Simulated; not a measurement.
# Phonons of Al-Au stack of (100) layers, part 2 of 3

The plan: relax Al-Au stack of (100) layers, check its phonons, and, if the lattice is stable, compute its Eliashberg function and ρ(T).

DFT PBEsol, scalar-relativistic, plane waves, PAW; PAW set soft_1.

So far: Set-up; Rough relaxation.

## 3. Relaxing cell and atoms

The structure is brought to rest under this functional.

Input file input.yaml:

```yaml
crystal:
  lattice:
    - [2.8049992391, 0.0, 0.0]
    - [0.0, 2.8049992391, 0.0]
    - [0.0, 0.0, 27.8800000576]
  atoms:
    - { symbol: Al, position: [0.0, 0.0, 0.2006702607] }
    - { symbol: Au, position: [0.5, 0.5, 0.2670485332] }
  periodic: [true, true, false]
kpoints:
  mp_grid: { grid: [10, 10, 1] }
hamiltonian:
  xc: pbesol
  pseudopotentials: { kind: paw, paw: { folder: soft_1 }, xc_functional: pbe }
scf:
  occupations: { method: gaussian, width: 0.1 }
output:
  forces: true
  stress: true
  eigenvalues: true
  write_density: true
  write_potential: true
  elf: true
  volumetric_format: npy
relax:
  adjacent_minimum: "off"
  f_tol: 0.005
  max_steps: 80
  cell: { stress_2d_tol: 0.02 }
```

Run with:

```console
dft run input.yaml --threads 8 --pin off --max-ram 20480MiB --backend cpu --events-out ev --progress --plain --runs-dir out
```

Numbers of over 12 decimals in the logs are rounded to 6 here.

The program printed:

```text
[the first part of the log is left out]
  E_vxc        = -288.923535  (∫ρ·V_xc dr)
  E_paw        = -10046.729936  (= ΣΔE_a)
  E_vpaw       = -401.595739  (= ΣTr[D̂ρ^β])
  E_aug_tail   = 0.001548  (compensation charges beyond the density's cutoff)
  E_ewald      = 14222.168628
  E_core_change = 0.328666  (= ΣΔE_core)
  E_smearing   = -0.002678  (= −TS)
  E_closure    = -0.000000  (closes the sum)
  Σ components = -13532.677155   (vs F -13532.677155, Δ=0.00e0)
--- Forces (eV/Å), atoms counted from 1 ---
  atom   1  Al     0.00000000    -0.00000000    -0.00003374
  atom   2  Au    -0.00000000     0.00000000     0.00003347
  max |Σ_I F_I| component: 2.67e-7 eV/Å
--- 2D stress c σ (N/m, compression-positive) ---
       -0.000348       0.000000      -0.000000
        0.000000      -0.000348       0.000000
       -0.000000       0.000000      -0.000000
  P = ½ c Tr σ = -0.0003 N/m
--- Band table (eV; the first three rows and the last of 21) ---
[...]
° read free of the cell's end (the report's vacuum.weakly_bound_levels)
--- Relaxed structure (6 steps of the walk, 6 accepted, 1 SCFs on fresh bases) ---
[...]
cell:  # Å, volume = 223.0739 Å³
    - [2.828642, 0, 0]
    - [0, 2.828642, 0.0]
    - [0, 0.0, 27.8800000576]
  atoms:
    - { symbol: Al, position: [0, 0, 0.201597] }
    - { symbol: Au, position: [0.5, 0.5, 0.266121] }
```

It took 9.3 s on 8 threads of Arm Neoverse V2, shared host; peak memory 0.6 GiB; 65 s of CPU time.

The steps of the relaxation:

| step | energy less that of the first step (eV) | largest force component (eV/Å) | volume (Å³) |
| --- | --- | --- | --- |
| 1 | 0.0000 | 0.0316 | 219.36 |
| 2 | -0.0002 | 0.0137 | 219.56 |
| 3 | -0.0005 | 0.0142 | 220.79 |
| 4 | -0.0007 | 0.0196 | 222.41 |
| 5 | -0.0008 | 0.0057 | 223.08 |
| 6 | -0.0008 | 0.0000 | 223.07 |
| 7 | -0.0009 | 0.0000 | 223.07 |

The log counts 1 steps on a newly chosen plane-wave basis, not all of them marked here; energy and pressure can jump at such steps.

| cell as run | before | after | change |
| --- | --- | --- | --- |
| a (Å) | 2.805 | 2.829 | +0.8 % |
| b (Å) | 2.805 | 2.829 | +0.8 % |

The atoms that moved most (Å, along periodic axes as changes of fractional coordinates times the final cell, across vacuum about the mean position):

| atom | dx | dy | dz | length |
| --- | --- | --- | --- | --- |
| Al1 | 0.000 | 0.000 | 0.026 | 0.026 |
| Au2 | 0.000 | 0.000 | -0.026 | 0.026 |

The relaxed structure:

```xyz
2
Lattice="2.8286 0.0000 0.0000 0.0000 2.8286 0.0000 0.0000 0.0000 27.8800" Properties=species:S:1:pos:R:3
Al    0.0000    0.0000    5.6205
Au    1.4143    1.4143    7.4195
```

ELF in the ca plane at fractional y = 0.000, with atoms of Al within 0.2 Å of it. It is the smooth field of the valence electrons, not physical close to the nuclei.

Values in units of 1e-1, 5 rows by 16 columns, each cell a mean:
```
0.0 0.0 0.1 2.5 7.5 2.9 2.6 2.1 1.1 0.3 0.0 0.0 0.0 0.0 0.0 0.0
0.0 0.0 0.1 1.4 6.3 6.9 4.0 2.5 1.9 0.5 0.0 0.0 0.0 0.0 0.0 0.0
0.0 0.0 0.0 1.0 5.3 7.1 3.7 2.6 2.1 0.6 0.1 0.0 0.0 0.0 0.0 0.0
0.0 0.0 0.1 1.7 6.9 5.8 3.8 2.5 1.6 0.4 0.0 0.0 0.0 0.0 0.0 0.0
0.0 0.0 0.1 2.7 7.6 3.2 2.0 1.9 0.9 0.2 0.0 0.0 0.0 0.0 0.0 0.0
```
Columns run along c (16.0 Å, from fractional 0.00 to 0.57 of the cell), rows up along a (2.8 Å). Atoms in or near the plane, at fractional coordinates: Al at (0.20, 0.00).

Electrostatic potential energy in the ca plane at fractional y = 0.000, with atoms of Al within 0.2 Å of it. With pseudopotentials it is smooth inside the atoms' cores, unlike the true potential.

Ten even steps from '0' (-19 eV) to '9' (0 eV), each cell a mean:
```
99999999999861186037899999999999999999999999
99999999999873000157889999999999999999999999
99999999999986423577778999999999999999999999
99999999999988766777778999999999999999999999
99999999999987655677778999999999999999999999
99999999999975100367888999999999999999999999
99999999999862032047899999999999999999999999
99999999999850398027899999999999999999999999
```
Columns run along c (16.0 Å, from fractional 0.00 to 0.57 of the cell; values clipped at the 3rd and 97th percentile), rows up along a (2.8 Å). Atoms in or near the plane, at fractional coordinates: Al at (0.20, 0.00).

Valence density in the ca plane at fractional y = 0.000, with atoms of Al within 0.2 Å of it. It is the smooth field of the valence electrons, not physical close to the nuclei.

Ten even steps from '0' (0.00 e/Å³) to '9' (0.32 e/Å³), each cell a mean:
```
00000000000134322455432100000000000000000000
00000000000134545666653200000000000000000000
00000000000124566678875210000000000000000000
00000000000123566679996310000000000000000000
00000000000123566678985310000000000000000000
00000000000124566677764210000000000000000000
00000000000135433565542100000000000000000000
00000000000134312454332100000000000000000000
```
Columns run along c (16.0 Å, from fractional 0.00 to 0.57 of the cell), rows up along a (2.8 Å). Atoms in or near the plane, at fractional coordinates: Al at (0.20, 0.00).

The relaxation ends with a largest force component of 3.4e-5 eV/Å.

## 4. Tight relaxation

No force is left; the cell is relaxed once more with another smearing and tight thresholds.

input.yaml, the sections that differ from step 3:

```yaml
crystal:
  lattice:
    - [2.828642221, 0.0, 0.0]
    - [0.0, 2.828642221, 0.0]
    - [0.0, 0.0, 27.8800000576]
  atoms:
    - { symbol: Al, position: [0.0, 0.0, 0.2015973442] }
    - { symbol: Au, position: [0.5, 0.5, 0.2661214497] }
  periodic: [true, true, false]
scf:
  occupations: { method: methfessel_paxton, width: 0.2 }
relax:
  adjacent_minimum: "off"
  f_tol: 0.001
  max_steps: 60
  cell: { stress_2d_tol: 0.002 }
# kpoints, hamiltonian, output: as in step 3
```

The program printed:

```text
[the first part of the log is left out]
  E_vxc        = -288.922882  (∫ρ·V_xc dr)
  E_paw        = -10046.734124  (= ΣΔE_a)
  E_vpaw       = -401.608861  (= ΣTr[D̂ρ^β])
  E_aug_tail   = 0.001553  (compensation charges beyond the density's cutoff)
  E_ewald      = 14165.718930
  E_core_change = 0.328666  (= ΣΔE_core)
  E_smearing   = 0.004368  (= −TS)
  E_closure    = 0.000000  (closes the sum)
  Σ components = -13532.674450   (vs F -13532.674450, Δ=0.00e0)
--- Forces (eV/Å), atoms counted from 1 ---
  atom   1  Al    -0.00000000     0.00000000    -0.00006023
  atom   2  Au    -0.00000000     0.00000000     0.00006021
  max |Σ_I F_I| component: 1.20e-8 eV/Å
--- 2D stress c σ (N/m, compression-positive) ---
        0.000249      -0.000000      -0.000000
       -0.000000       0.000249       0.000000
       -0.000000       0.000000       0.000000
  P = ½ c Tr σ = 0.0002 N/m
--- Band table (eV; the first three rows and the last of 21) ---
[...]
° read free of the cell's end (the report's vacuum.weakly_bound_levels)
--- Relaxed structure (5 steps of the walk, 4 accepted, 1 SCFs on fresh bases) ---
[...]
cell:  # Å, volume = 223.9462 Å³
    - [2.834167, 0, 0]
    - [0, 2.834167, 0]
    - [0, 0, 27.8800000576]
  atoms:
    - { symbol: Al, position: [3.5623331006019987e-19, 0, 0.201783] }
    - { symbol: Au, position: [0.5, 0.5, 0.265935] }
```

The job ended after 8.2 s (8 threads; peak memory 0.6 GiB; 57 s of CPU time).

Step by step:

| step | energy less that of the first step (eV) | largest force component (eV/Å) | volume (Å³) |
| --- | --- | --- | --- |
| 1 | 0.0000 | 0.0022 | 223.07 |
| 2 | 0.0000 | 0.0033 | 223.18 |
| 3 | 0.0003 | 0.0383 | 225.21 |
| 4 | 0.0000 | 0.0010 | 223.88 |
| 5 | 0.0000 | 0.0001 | 223.95 |
| 6 | 0.0000 | 0.0001 | 223.95 |

The log counts 1 steps on a newly chosen plane-wave basis, not all of them marked here; energy and pressure can jump at such steps. Relaxation step 3 was tried and not accepted.

| cell as run | before | after | change |
| --- | --- | --- | --- |
| a (Å) | 2.829 | 2.834 | +0.2 % |
| b (Å) | 2.829 | 2.834 | +0.2 % |

Final coordinates:

```
Al Au
1.0
     2.83417    0.00000    0.00000
     0.00000    2.83417    0.00000
     0.00000    0.00000   27.88000
Al Au
1 1
Direct
  0.00000 0.00000 0.20178
  0.50000 0.50000 0.26594
```

ELF in the ca plane at fractional y = 0.500, with atoms of Au within 0.2 Å of it. It is the smooth field of the valence electrons, not physical close to the nuclei.

Ten even steps from '0' (0.00) to '9' (0.76), each cell a mean:
```
00000000001468986433333321000000000000000000
00000000001246765444554321000000000000000000
00000000000124443456776432100000000000000000
00000000000112333457986532100000000000000000
00000000000123333457886532100000000000000000
00000000001235554445665432100000000000000000
00000000001367875444443321000000000000000000
00000000002479986533333211000000000000000000
```
Columns run along c (16.0 Å, from fractional 0.00 to 0.57 of the cell), rows up along a (2.8 Å). Atoms in or near the plane, at fractional coordinates: Au at (0.27, 0.50).

Electrostatic potential energy in the ca plane at fractional y = 0.500, with atoms of Au within 0.2 Å of it. With pseudopotentials it is smooth inside the atoms' cores, unlike the true potential.

Ten even steps from '0' (-46 eV) to '9' (0 eV), each cell a mean:
```
99999999999999988888788999999999999999999999
99999999999999999874236899999999999999999999
99999999999999999840002799999999999999999999
99999999999999999830000699999999999999999999
99999999999999999830001699999999999999999999
99999999999999999862014899999999999999999999
99999999999999988887568999999999999999999999
99999999999999888898889999999999999999999999
```
Columns run along c (16.0 Å, from fractional 0.00 to 0.57 of the cell; values clipped at the 3rd and 97th percentile), rows up along a (2.8 Å). Atoms in or near the plane, at fractional coordinates: Au at (0.27, 0.50).

Valence density in the ca plane at fractional y = 0.500, with atoms of Au within 0.2 Å of it. It is the smooth field of the valence electrons, not physical close to the nuclei.

Values in e/Å³, 5 rows by 16 columns, each cell a mean:
```
 0  0  0  0  0  0  0  1  0  0  0  0  0  0  0  0
 0  0  0  0  0  0  1  6  1  0  0  0  0  0  0  0
 0  0  0  0  0  0  1 11  2  0  0  0  0  0  0  0
 0  0  0  0  0  0  1  4  1  0  0  0  0  0  0  0
 0  0  0  0  0  0  0  0  0  0  0  0  0  0  0  0
```
Columns run along c (16.0 Å, from fractional 0.00 to 0.57 of the cell), rows up along a (2.8 Å). Atoms in or near the plane, at fractional coordinates: Au at (0.27, 0.50).

## 5. Lattice stability: q 2×2×1, k 6×6×1

Couplings are defined for a stable lattice alone, so phonons come first.

input.yaml, the sections that differ from step 4:

```yaml
crystal:
  lattice:
    - [2.8341668699, 0.0, 0.0]
    - [0.0, 2.8341668699, 0.0]
    - [0.0, 0.0, 27.8800000576]
  atoms:
    - { symbol: Al, position: [0.0, 0.0, 0.2017833693] }
    - { symbol: Au, position: [0.5, 0.5, 0.2659354246] }
  periodic: [true, true, false]
kpoints:
  mp_grid: { grid: [6, 6, 1] }
output:
  eigenvalues: true
phonons:
  method: dfpt
  qmesh: [2, 2, 1]
  temperatures: { t_max: 1000, t_step: 50 }
  qpath:
    path: [[0.0, 0.0, 0.0], [0.0, 0.5, 0.0], [0.5, 0.5, 0.0], [0.0, 0.0, 0.0]]
    npoints: 10
# hamiltonian, scf: as in step 4
# relax: removed
```

The program printed:

```text
[...]
Crystal: 2 atoms, lattice volume = 223.946 Å³
Basis set: ecut = 420 eV, 4417 PW (Γ), exchange–correlation on 40×40×384 points (8 copies of the dense FFT grid, shifted against one another)
Bands: 15, of which v1, the nominal top of the filled ones, is band 11 counted from 1 (10 counted from 0)
Symmetry: 8 space group operations
k-points: 10 of 36
[...]
SCF iter   1: F=—  HF=-13533.562308 eV  |F-HF|=—  |Δ(HF+E_count)|=         —  Δρ=3.20e-2  dr2=5.99e0  ethr=3.10e-3  ⟨swp⟩=12.8  Hψ=1432  notcnv=0
[...]
SCF iter  13: F=-13532.700137 eV  HF=-13532.700137 eV  |F-HF|=5.46e-11  |Δ(HF+E_count)|=  1.38e-10  S|Δr|=    0.00e0  Δρ=2.08e-8  dr2=7.50e-13  ethr=1.00e-12  ⟨swp⟩=13.8  Hψ=1285  notcnv=0
SCF 1 converged in 13 iterations: F = -13532.700137 eV  dr2 = 7.50e-13
[...]
phonons: the bands overlap, so this run is a metal and interpolates without the dipole-dipole term. If the crystal is really an insulator or semiconductor, its LO-TO splitting is missing
NSCF: frozen V_eff on 10 k-points
WARN: eigensolver did not converge (k=0): 1 band(s) unlocked after 2 eigensolves, warm-restarted (20 sweeps on the last) at ethr=1.01e-12 eV (storage-precision floor; scheduled 1.00e-12 eV) (lowest unlocked band 14, counted from 0; max residual 9.99e-6 eV among the unlocked bands, 9.99e-6 eV over every band; other slots of this pass that fall short are told together in one closing line; warning suppressed until the next SCF loop or pass starts)
WARN: eigensolver did not converge in 4 slots of this pass, the one above among them; of largest residual over every band (k=5): 1 band(s) unlocked (lowest unlocked band 14, counted from 0; max residual 5.50e-3 eV among the unlocked bands, 5.50e-3 eV over every band); of lowest unlocked band (k=0): band 14
[...]
DFPT response loops at q = (0, 0, 0) (fractional): preconditioner auto → none (partly filled bands, converged f_vac=0.773); β = 0.50; Broyden in place of MSR1
[...]
SCF converged after 13 iterations
Stability not checked: this state was not tested for a lower state beside it, because cold or Methfessel-Paxton smearing, or corrected tetrahedra, fill the levels in a way that the test cannot read (fill_not_monotonic; see scf.lower_state_search)
Free energy (F): -13532.700137 eV
[...]
Internal energy: -13532.703628 eV  (E = F + TS)
E sigma→0 (E₀):  -13532.701010 eV
Entropy (-TS):   0.003491 eV (1.746 meV/atom)
Fermi energy:    -4.462390 eV
[...]
--- Band table (eV; the first three rows and the last of 10) ---
  k-point 0: bands = [... 7 lower, -8.4919, -8.4919, -7.8995, -7.6577, -4.7399, -0.6116 (-0.6144°), -0.0135, 0.5619]
  k-point 1: bands = [... 7 lower, -9.0976, -8.4418, -8.0080, -7.5393, -3.9742, -0.2603 (-0.2607°), -0.0757, 0.5099]
  k-point 2: bands = [... 7 lower, -8.8060, -8.6681, -8.3012, -6.4930, -4.2357, -1.9141, 0.4177, 1.3548]
  k-point 9: bands = [... 7 lower, -8.7879, -6.5923, -4.2957, -4.2957, -2.5012, -2.1872, 0.1195, 0.1195]
  ° read free of the cell's end (the report's vacuum.weakly_bound_levels)
--- Phonons (Γ-DFPT): 4 representative perturbations + reference (Σ response iterations 17) ---
  ASR residual: 2.303e-5 → 0.000e0 eV/Å²; symmetrization residual: 6.013e-7 eV/Å²
  ASR residual per site (eV/Å²): 2.53e-6 2.30e-5
  Γ frequencies (cm⁻¹): 0.00 0.00 0.00 123.23 123.23 206.06
--- Phonons (arbitrary-q DFPT): 3 irreducible q on the 2×2×1 mesh ---
  q = [0.0000, 0.0000, 0.0000] (star 1, of the zone-centre solve; hermiticity 3.25e-7, symmetrization 1.46e-11): -0.00 -0.00 0.00 123.23 123.23 206.06
  q = [0.0000, -0.5000, 0.0000] (star 2, 6 solved perturbations on 16 of 36 k-point pairs; hermiticity 1.85e-7, symmetrization 4.26e-9): -8.32 42.10 85.59 98.85 168.91 332.09
  q = [-0.5000, -0.5000, 0.0000] (star 1, 4 solved perturbations in 52 linear systems a pass and spin channel, the states on 16 of 36 k-point pairs; hermiticity 3.84e-7, symmetrization 3.99e-10): 44.60 119.70 119.70 141.52 269.02 269.02
  sum rule: each row above includes the acoustic sum rule's correction from the zone centre's row sums; it moved no ω² by more than (0.18 cm⁻¹)²
  mesh force constants: q→R imaginary residual 2.23e-17; ASR residual 2.303e-5 → 0.000e0 eV/Å²; symmetrization residual 2.665e-15 eV/Å²
  interpolated dispersion: 31 rows × 6 modes
  density of states and harmonic sums: on the 22×22×1 q-mesh, interpolated from the force constants of a 2×2×1 supercell (no non-analytic term)
  largest difference from the sums on the solved wave vectors: F 7.93e-2 eV, S 1.18e-4 and C_V 3.84e-5 eV/K
  zero-point energy: 0.047619 eV/cell   skipped modes (ω ≤ 0): 62, of them read as no rigid motion or as one in doubt: 59 (7.975e-1 modes/cell left out, lowest -55.24 cm⁻¹)   left out of the sums: 1.34e-1 of the cell's modes: C_V's classical limit lies that fraction below 3 k_B per atom; for a crystal, a wire or a layer, F and S can be off by more, and a phonons.interpolated_qmesh denser along its periods is the remedy for the sampling
```

The job ended after 11 s (8 threads; peak memory 0.81 GiB).

This step gave:

| Item | Value |
| --- | --- |
| share of imaginary modes in the plain interpolation between solved wavevectors | 0.1311 |
| highest frequency, solved or plainly interpolated | 332.1 cm⁻¹ |

Solved on the 2×2×1 mesh alone; all other wavevectors are interpolated. The phonon branches at the labelled points (cm⁻¹):

| point | branch 1 | branch 2 | branch 3 | branch 4 | branch 5 | branch 6 |
| --- | --- | --- | --- | --- | --- | --- |
| Γ | 0 | 0 | 0 | 123 | 123 | 206 |
| halfway | -45 | 24 | 91 | 108 | 182 | 252 |
| X | -8 | 42 | 86 | 99 | 169 | 332 |
| halfway | 22 | 92 | 104 | 155 | 203 | 302 |
| M | 45 | 120 | 120 | 142 | 269 | 269 |
| halfway | -49 | 89 | 91 | 166 | 226 | 231 |
| Γ | 0 | 0 | 0 | 123 | 123 | 206 |

The phonon branches as a text plot (rows in cm⁻¹):

```
    324 |            **********
    308 |           *          ***
    292 |                         **
    276 |         **                *********
    260 |       **                    ***    *****
    243 |                           **            **
    227 |      *                  **                ***
    211 |**                                            **     ***
    195 |  *****                 *                       *****
    179 |    ** *****          **                      ****
    163 |  **        *************                *****    ***
    147 |                     *   ****************         ***
    131 |**                                                   ***
    115 | ********          **    ****************
     98 |       ********************            *******
     82 |      *       *****   **                   *****
     66 |    **               *                          **
     50 |  **            *****         ****                ***
     34 | *       *******         *****    *****              **
     18 |    *****             ***                            **
      2 |****                 *                 **              *
    -14 |              *******
    -31 | ***       ***                           **          **
    -47 |    *******                                **********
         Γ               X               M                      Γ
```

Lowest modes at the softest wavevector of the mesh. The modes at q = (0.500, 0.000, 0.000) (shares of kinetic energy by element, %) (negative means imaginary):

| mode | frequency (cm⁻¹) | Al % | Au % |
| --- | --- | --- | --- |
| 1 | -8.3 | 3 | 97 |
| 2 | 42.1 | 0 | 100 |
| 3 | 85.6 | 100 | 0 |
| 4 | 98.9 | 48 | 52 |
| 5 | 168.9 | 52 | 48 |
| 6 | 332.1 | 97 | 3 |

Displacements in mode 1 (-8.3 cm⁻¹), the largest set to 1, in the home cell:
```
Al1 0.48 0.00 0.00
Au2 0.00 0.00 1.00
```

Displacements in mode 4 (98.9 cm⁻¹), the largest set to 1, in the home cell:
```
Al1 0.00 0.00 1.00
Au2 0.38 0.00 0.00
```

Among the solved wavevectors the lowest mode, translations apart, is -8.3 cm⁻¹, imaginary.

(Part 2 of 3 ends here.)

[Logs are printed without paths, hosts, clocks, repeated set-up lines and the standing remarks that a program may print on its own settings, such as how far it seeks lower states.]

[Hosts, paths, dates, database ids (printed as entryN), source tags and the programs' standing remarks are cut or masked in the printed files.]
